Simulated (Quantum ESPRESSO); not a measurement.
# BaO, rock salt type, strained in the (001) plane: a series in biaxial strain in the plane, part 3 of 6

What law, if any, do the results for BaO, rock salt type, strained in the (001) plane follow against biaxial strain in the plane?

Quantum ESPRESSO 7.5; plane-wave DFT, PBE, PseudoDojo norm-conserving pseudopotentials.

So far. Step 2 (Relaxing cell and ions of the reference):  The last row is no step: it is a fresh SCF in the final cell with a new plane-wave basis, -0 meV from the row before. Step 3 (Relaxing cell and ions, -4 %):  The last row is no step: it is a fresh SCF in the final cell with a new plane-wave basis, +0 meV from the row before.

**5. Complex band structure, -4 %**

Level of this step: complex band structure by pwcond; plane-wave DFT, PBE, PseudoDojo norm-conserving pseudopotentials (Quantum ESPRESSO).

pwcond with ikind = 0 solves for the decaying states at each energy.

m0.cbs.in

```
&inputcond
  outdir = './out'
  prefixl = 'm0.scf'
  band_file = 'm0.cbs'
  ikind = 0
  ewind = 4.0
  epsproj = 1e-05
  nz1 = 7
  energy0 = 4.5
  denergy = -0.1
/
3
  0.00000000 0.00000000 1.00000000
  0.50000000 0.00000000 1.00000000
  0.50000000 0.50000000 1.00000000
56
```

Launch:

```sh
> OMP_NUM_THREADS=1 mpirun -n 4 pwcond.x -in m0.cbs.in > m0.cbs.out
```

Output:

```text
[banner, memory and clock lines left out]
Program PWCOND v.7.5 starts

          URL

     ./out/m0.scf.save/

     IMPORTANT: XC functional enforced from input :
     Exchange-correlation= PBE
                           (   1   4   3   4   0   0   0)
     Any further DFT definition will be discarded
     Please, verify this is what you really want

     Check: negative core charge=   -0.000002
     Reading collected, re-writing distributed wavefunctions

===== INPUT FILE containing the left lead =====

     GEOMETRY:

     lattice parameter (alat)  =       7.1719  a.u.
     the volume                =     561.2568 (a.u.)^3
     the cross section         =      51.4363 (a.u.)^2
     l of the unit cell        =       1.5214 (alat)
     number of atoms/cell      =            4
     number of atomic types    =            2

     crystal axes: (cart. coord. in units of alat)
               a(1) = (  1.0000  0.0000  0.0000 )
               a(2) = (  0.0000  1.0000  0.0000 )
               a(3) = (  0.0000  0.0000  1.5214 )

   Cartesian axes

     site n.     atom                  positions (alat units)
          1        Ba     tau(  1)=(  0.0000  0.0000  1.5214  )
          2        O      tau(  2)=(  0.5000  0.5000  1.5214  )
          3        Ba     tau(  3)=(  0.5000  0.5000  0.7607  )
          4        O      tau(  4)=(  0.0000  0.0000  0.7607  )

     nr1s                      =           40
     nr2s                      =           40
     nr3s                      =           60
     nr1sx                     =           40
     nr2sx                     =           40
     nr3sx                     =           60
     nr1                       =           40
     nr2                       =           40
     nr3                       =           60
     nr1x                      =           40
     nr2x                      =           40
     nr3x                      =           60

 _______________________________
  Radii of nonlocal spheres:

     type       ibeta     ang. mom.          radius (alat units)
       Ba         1         0                    0.2942
       Ba         2         0                    0.2984
       Ba         3         1                    0.2649
       Ba         4         1                    0.2691
       Ba         5         2                    0.3012
       Ba         6         2                    0.3054
       O          1         0                    0.1868
       O          2         0                    0.1882
       O          3         1                    0.2008
       O          4         1                    0.2022
       O          5         2                    0.1771
----- General information -----

----- Complex band structure calculation -----

     nrx                       =           40
     nry                       =           40
     nz1                       =            7

     energy0               =         4.5E+00
     denergy               =        -1.0E-01
     nenergy               =         56
     ecut2d                =         7.2E+01
     ewind                 =         4.0E+00
     epsproj               =         1.0E-05

     number of k_|| points=    3
                       cryst. coord.
        k(    1) = (   0.0000000   0.0000000), wk =   0.3333333
        k(    2) = (   0.5000000   0.0000000), wk =   0.3333333
        k(    3) = (   0.5000000   0.5000000), wk =   0.3333333
----- Information about left lead -----

     nocros                   =           31
     noins                    =           31
     norb                     =           93
     norbf                    =           93
     nrz                      =           60

      iorb      type   ibeta   ang. mom.   m       position (alat)
        1        1       1        0        1   taunew(   1)=(  0.0000  0.0000  0.0000)
        2        1       2        0        1   taunew(   2)=(  0.0000  0.0000  0.0000)
        3        1       3        1        1   taunew(   3)=(  0.0000  0.0000  0.0000)
        4        1       3        1        2   taunew(   4)=(  0.0000  0.0000  0.0000)
        5        1       3        1        3   taunew(   5)=(  0.0000  0.0000  0.0000)
        6        1       4        1        1   taunew(   6)=(  0.0000  0.0000  0.0000)
        7        1       4        1        2   taunew(   7)=(  0.0000  0.0000  0.0000)
        8        1       4        1        3   taunew(   8)=(  0.0000  0.0000  0.0000)
        9        1       5        2        1   taunew(   9)=(  0.0000  0.0000  0.0000)
       10        1       5        2        2   taunew(  10)=(  0.0000  0.0000  0.0000)
       11        1       5        2        3   taunew(  11)=(  0.0000  0.0000  0.0000)
       12        1       5        2        4   taunew(  12)=(  0.0000  0.0000  0.0000)
       13        1       5        2        5   taunew(  13)=(  0.0000  0.0000  0.0000)
       14        1       6        2        1   taunew(  14)=(  0.0000  0.0000  0.0000)
       15        1       6        2        2   taunew(  15)=(  0.0000  0.0000  0.0000)
       16        1       6        2        3   taunew(  16)=(  0.0000  0.0000  0.0000)
       17        1       6        2        4   taunew(  17)=(  0.0000  0.0000  0.0000)
       18        1       6        2        5   taunew(  18)=(  0.0000  0.0000  0.0000)
       19        2       1        0        1   taunew(  19)=(  0.5000  0.5000  0.0000)
       20        2       2        0        1   taunew(  20)=(  0.5000  0.5000  0.0000)
       21        2       3        1        1   taunew(  21)=(  0.5000  0.5000  0.0000)
       22        2       3        1        2   taunew(  22)=(  0.5000  0.5000  0.0000)
       23        2       3        1        3   taunew(  23)=(  0.5000  0.5000  0.0000)
       24        2       4        1        1   taunew(  24)=(  0.5000  0.5000  0.0000)
       25        2       4        1        2   taunew(  25)=(  0.5000  0.5000  0.0000)
       26        2       4        1        3   taunew(  26)=(  0.5000  0.5000  0.0000)
       27        2       5        2        1   taunew(  27)=(  0.5000  0.5000  0.0000)
       28        2       5        2        2   taunew(  28)=(  0.5000  0.5000  0.0000)
       29        2       5        2        3   taunew(  29)=(  0.5000  0.5000  0.0000)
       30        2       5        2        4   taunew(  30)=(  0.5000  0.5000  0.0000)
       31        2       5        2        5   taunew(  31)=(  0.5000  0.5000  0.0000)
       32        1       1        0        1   taunew(  32)=(  0.5000  0.5000  0.7607)
       33        1       2        0        1   taunew(  33)=(  0.5000  0.5000  0.7607)
       34        1       3        1        1   taunew(  34)=(  0.5000  0.5000  0.7607)
       35        1       3        1        2   taunew(  35)=(  0.5000  0.5000  0.7607)
       36        1       3        1        3   taunew(  36)=(  0.5000  0.5000  0.7607)
       37        1       4        1        1   taunew(  37)=(  0.5000  0.5000  0.7607)
       38        1       4        1        2   taunew(  38)=(  0.5000  0.5000  0.7607)
       39        1       4        1        3   taunew(  39)=(  0.5000  0.5000  0.7607)
       40        1       5        2        1   taunew(  40)=(  0.5000  0.5000  0.7607)
       41        1       5        2        2   taunew(  41)=(  0.5000  0.5000  0.7607)
       42        1       5        2        3   taunew(  42)=(  0.5000  0.5000  0.7607)
       43        1       5        2        4   taunew(  43)=(  0.5000  0.5000  0.7607)
       44        1       5        2        5   taunew(  44)=(  0.5000  0.5000  0.7607)
       45        1       6        2        1   taunew(  45)=(  0.5000  0.5000  0.7607)
       46        1       6        2        2   taunew(  46)=(  0.5000  0.5000  0.7607)
       47        1       6        2        3   taunew(  47)=(  0.5000  0.5000  0.7607)
       48        1       6        2        4   taunew(  48)=(  0.5000  0.5000  0.7607)
       49        1       6        2        5   taunew(  49)=(  0.5000  0.5000  0.7607)
       50        2       1        0        1   taunew(  50)=(  0.0000  0.0000  0.7607)
       51        2       2        0        1   taunew(  51)=(  0.0000  0.0000  0.7607)
       52        2       3        1        1   taunew(  52)=(  0.0000  0.0000  0.7607)
       53        2       3        1        2   taunew(  53)=(  0.0000  0.0000  0.7607)
       54        2       3        1        3   taunew(  54)=(  0.0000  0.0000  0.7607)
       55        2       4        1        1   taunew(  55)=(  0.0000  0.0000  0.7607)
       56        2       4        1        2   taunew(  56)=(  0.0000  0.0000  0.7607)
       57        2       4        1        3   taunew(  57)=(  0.0000  0.0000  0.7607)
       58        2       5        2        1   taunew(  58)=(  0.0000  0.0000  0.7607)
       59        2       5        2        2   taunew(  59)=(  0.0000  0.0000  0.7607)
       60        2       5        2        3   taunew(  60)=(  0.0000  0.0000  0.7607)
       61        2       5        2        4   taunew(  61)=(  0.0000  0.0000  0.7607)
       62        2       5        2        5   taunew(  62)=(  0.0000  0.0000  0.7607)
       63        1       1        0        1   taunew(  63)=(  0.0000  0.0000  1.5214)
       64        1       2        0        1   taunew(  64)=(  0.0000  0.0000  1.5214)
       65        1       3        1        1   taunew(  65)=(  0.0000  0.0000  1.5214)
       66        1       3        1        2   taunew(  66)=(  0.0000  0.0000  1.5214)
       67        1       3        1        3   taunew(  67)=(  0.0000  0.0000  1.5214)
       68        1       4        1        1   taunew(  68)=(  0.0000  0.0000  1.5214)
       69        1       4        1        2   taunew(  69)=(  0.0000  0.0000  1.5214)
       70        1       4        1        3   taunew(  70)=(  0.0000  0.0000  1.5214)
       71        1       5        2        1   taunew(  71)=(  0.0000  0.0000  1.5214)
       72        1       5        2        2   taunew(  72)=(  0.0000  0.0000  1.5214)
       73        1       5        2        3   taunew(  73)=(  0.0000  0.0000  1.5214)
       74        1       5        2        4   taunew(  74)=(  0.0000  0.0000  1.5214)
       75        1       5        2        5   taunew(  75)=(  0.0000  0.0000  1.5214)
       76        1       6        2        1   taunew(  76)=(  0.0000  0.0000  1.5214)
       77        1       6        2        2   taunew(  77)=(  0.0000  0.0000  1.5214)
       78        1       6        2        3   taunew(  78)=(  0.0000  0.0000  1.5214)
       79        1       6        2        4   taunew(  79)=(  0.0000  0.0000  1.5214)
       80        1       6        2        5   taunew(  80)=(  0.0000  0.0000  1.5214)
       81        2       1        0        1   taunew(  81)=(  0.5000  0.5000  1.5214)
       82        2       2        0        1   taunew(  82)=(  0.5000  0.5000  1.5214)
       83        2       3        1        1   taunew(  83)=(  0.5000  0.5000  1.5214)
       84        2       3        1        2   taunew(  84)=(  0.5000  0.5000  1.5214)
       85        2       3        1        3   taunew(  85)=(  0.5000  0.5000  1.5214)
       86        2       4        1        1   taunew(  86)=(  0.5000  0.5000  1.5214)
       87        2       4        1        2   taunew(  87)=(  0.5000  0.5000  1.5214)
       88        2       4        1        3   taunew(  88)=(  0.5000  0.5000  1.5214)
       89        2       5        2        1   taunew(  89)=(  0.5000  0.5000  1.5214)
       90        2       5        2        2   taunew(  90)=(  0.5000  0.5000  1.5214)
       91        2       5        2        3   taunew(  91)=(  0.5000  0.5000  1.5214)
       92        2       5        2        4   taunew(  92)=(  0.5000  0.5000  1.5214)
       93        2       5        2        5   taunew(  93)=(  0.5000  0.5000  1.5214)
 ngper, shell number =          293          41
 ngper, n2d =          293         102
---  E-Ef =    4.5000000  k =    0.0000000   0.0000000
---  ie =          1  ik =          1
 Nchannels of the left tip =            1
 Right moving states:
   k1(2pi/a)   k2(2pi/a)   E-Ef (eV)
   0.2951913  -0.0000000   4.5000000
 Left moving states:
   k1(2pi/a)   k2(2pi/a)   E-Ef (eV)
  -0.2951913   0.0000000   4.5000000

---  E-Ef =    4.4000000  k =    0.0000000   0.0000000
---  ie =          2  ik =          1
 Nchannels of the left tip =            1
 Right moving states:
   k1(2pi/a)   k2(2pi/a)   E-Ef (eV)
   0.2773285  -0.0000000   4.4000000
 Left moving states:
   k1(2pi/a)   k2(2pi/a)   E-Ef (eV)
  -0.2773285   0.0000000   4.4000000
[... further energies and points left out ...]
---  E-Ef =   -0.9000000  k =    0.5000000   0.5000000
---  ie =         55  ik =          3
 Nchannels of the left tip =            2
 Right moving states:
   k1(2pi/a)   k2(2pi/a)   E-Ef (eV)
  -0.1783394   0.0000000  -0.9000000
  -0.1788533  -0.0000000  -0.9000000
 Left moving states:
   k1(2pi/a)   k2(2pi/a)   E-Ef (eV)
   0.1783394   0.0000000  -0.9000000
   0.1788533  -0.0000000  -0.9000000

---  E-Ef =   -1.0000000  k =    0.5000000   0.5000000
---  ie =         56  ik =          3
 Nchannels of the left tip =            2
 Right moving states:
   k1(2pi/a)   k2(2pi/a)   E-Ef (eV)
  -0.2158872   0.0000000  -1.0000000
  -0.2163624  -0.0000000  -1.0000000
 Left moving states:
   k1(2pi/a)   k2(2pi/a)   E-Ef (eV)
   0.2158872   0.0000000  -1.0000000
   0.2163624  -0.0000000  -1.0000000

Note: The following floating-point exceptions are signalling: IEEE_UNDERFLOW_FLAG
Note: The following floating-point exceptions are signalling: IEEE_UNDERFLOW_FLAG
Note: The following floating-point exceptions are signalling: IEEE_UNDERFLOW_FLAG
Note: The following floating-point exceptions are signalling: IEEE_UNDERFLOW_FLAG
```

Wall time 2 min (4 MPI ranks of Arm Neoverse V1, shared host); peak memory 0.23 GiB.

K across = (0, 0) in the cell's reciprocal vectors; values within 0.0025 1/Å of each other count once, columns are sorted by size at each energy, a dash where no further value was kept. Table of Im kz of the slowest decaying states by energy, zero at the highest filled level of the SCF mesh:

```tsv
energy (eV)	decay 1 (Å⁻¹)	decay 2 (Å⁻¹)	decay 3 (Å⁻¹)
-1.00	0.661	0.942	1.41
-0.90	0.625	0.926	1.40
-0.70	0.096	0.526	0.894
-0.60	0.13	0.448	0.877
-0.40	0.073	0.09	0.172
-0.30	0.133	0.187	0.468
-0.10	0.201	0.21	0.424
0.00	0.219	0.225	0.503
0.20	0.232	0.263	0.571
0.30	0.238	0.278	0.578
0.50	0.246	0.305	0.585
0.60	0.249	0.316	0.587
0.80	0.253	0.336	0.587
0.90	0.254	0.345	0.568
1.10	0.254	0.36	0.511
1.20	0.254	0.367	0.48
1.40	0.251	0.378	0.41
1.50	0.249	0.369	0.384
1.70	0.244	0.27	0.393
1.80	0.202	0.24	0.397
2.00	0.231	0.403	0.537
2.10	0.226	0.406	0.53
2.30	0.213	0.411	0.515
2.40	0.206	0.413	0.507
2.60	0.188	0.416	0.489
2.70	0.177	0.417	0.48
2.90	0.15	0.418	0.46
3.00	0.133	0.418	0.449
3.20	0.085	0.417	0.426
3.30	0.039	0.414	0.862
3.50	0.387	0.414	0.829
3.60	0.373	0.412	0.812
3.80	0.341	0.407	0.778
3.90	0.324	0.405	0.76
4.10	0.285	0.398	0.724
4.20	0.013	0.263	0.394
4.40	0.147	0.211	0.385
4.50	0.176	0.179	0.379
```

K across = (1/2, 0) in the cell's reciprocal vectors; values within 0.0025 1/Å of each other count once, columns are sorted by size at each energy, a dash where no further value was kept. The Im kz of the slowest decaying states by energy, zero at the highest filled level of the SCF mesh:

```tsv
energy (eV)	decay 1 (Å⁻¹)	decay 2 (Å⁻¹)	decay 3 (Å⁻¹)
-1.00	0.544	0.562	0.598
-0.70	0.155	0.579	0.592
-0.50	0.201	0.594	0.606
-0.20	0.246	0.609	0.619
0.00	0.268	0.615	0.625
0.30	0.293	0.62	0.629
0.60	0.312	0.621	0.629
0.80	0.322	0.619	0.626
1.10	0.333	0.613	0.62
1.40	0.341	0.605	0.612
1.60	0.345	0.597	0.604
1.90	0.349	0.583	0.59
2.10	0.351	0.572	0.579
2.40	0.351	0.553	0.56
2.70	0.351	0.53	0.537
2.90	0.35	0.511	0.518
3.20	0.348	0.478	0.485
3.50	0.35	0.433	0.441
3.70	0.369	0.374	0.386
4.00	0.34	0.345	0.609
4.20	0.31	0.314	0.595
4.50	0.234	0.237	0.571
```

K across = (1/2, 1/2) in the cell's reciprocal vectors; values within 0.0025 1/Å of each other count once, columns are sorted by size at each energy, a dash where no further value was kept. The Im kz of the slowest decaying states by energy, zero at the highest filled level of the SCF mesh:

```tsv
energy (eV)	decay 1 (Å⁻¹)	decay 2 (Å⁻¹)	decay 3 (Å⁻¹)
-1.00	0.659	1.84	2.04
-0.70	0.568	1.82	2.02
-0.50	0.123	0.483	1.80
-0.20	0.184	0.209	1.77
0.00	0.244	0.274	1.75
0.30	0.281	0.317	0.515
0.60	0.306	0.671	1.70
0.80	0.287	0.32	0.738
1.10	0.245	0.336	0.812
1.40	0.181	0.347	0.868
1.60	0.114	0.353	0.898
1.90	0.359	0.936	1.57
2.10	0.361	0.958	1.55
2.40	0.363	0.986	1.52
2.70	0.361	1.01	1.49
2.90	0.359	1.02	1.47
3.20	0.354	1.04	1.43
3.50	0.346	1.06	1.40
3.70	0.339	1.06	1.38
4.00	0.327	1.08	1.34
4.20	0.316	1.08	1.32
4.50	0.297	1.09	1.28
```

[end of part 3 of 6]

[Logs are printed without paths, hosts, clocks, repeated set-up lines and the standing remarks that a program may print on its own settings, such as how far it seeks lower states.]

[Hosts, paths, dates, database ids (printed as entryN), source tags and the programs' standing remarks are cut or masked in the printed files.]

[Maps of the electrostatic potential energy from the unnamed code leave out the sawtooth potential of an applied field or a dipole correction, so their vacuum need not be flat; planar profiles and work functions include it.]
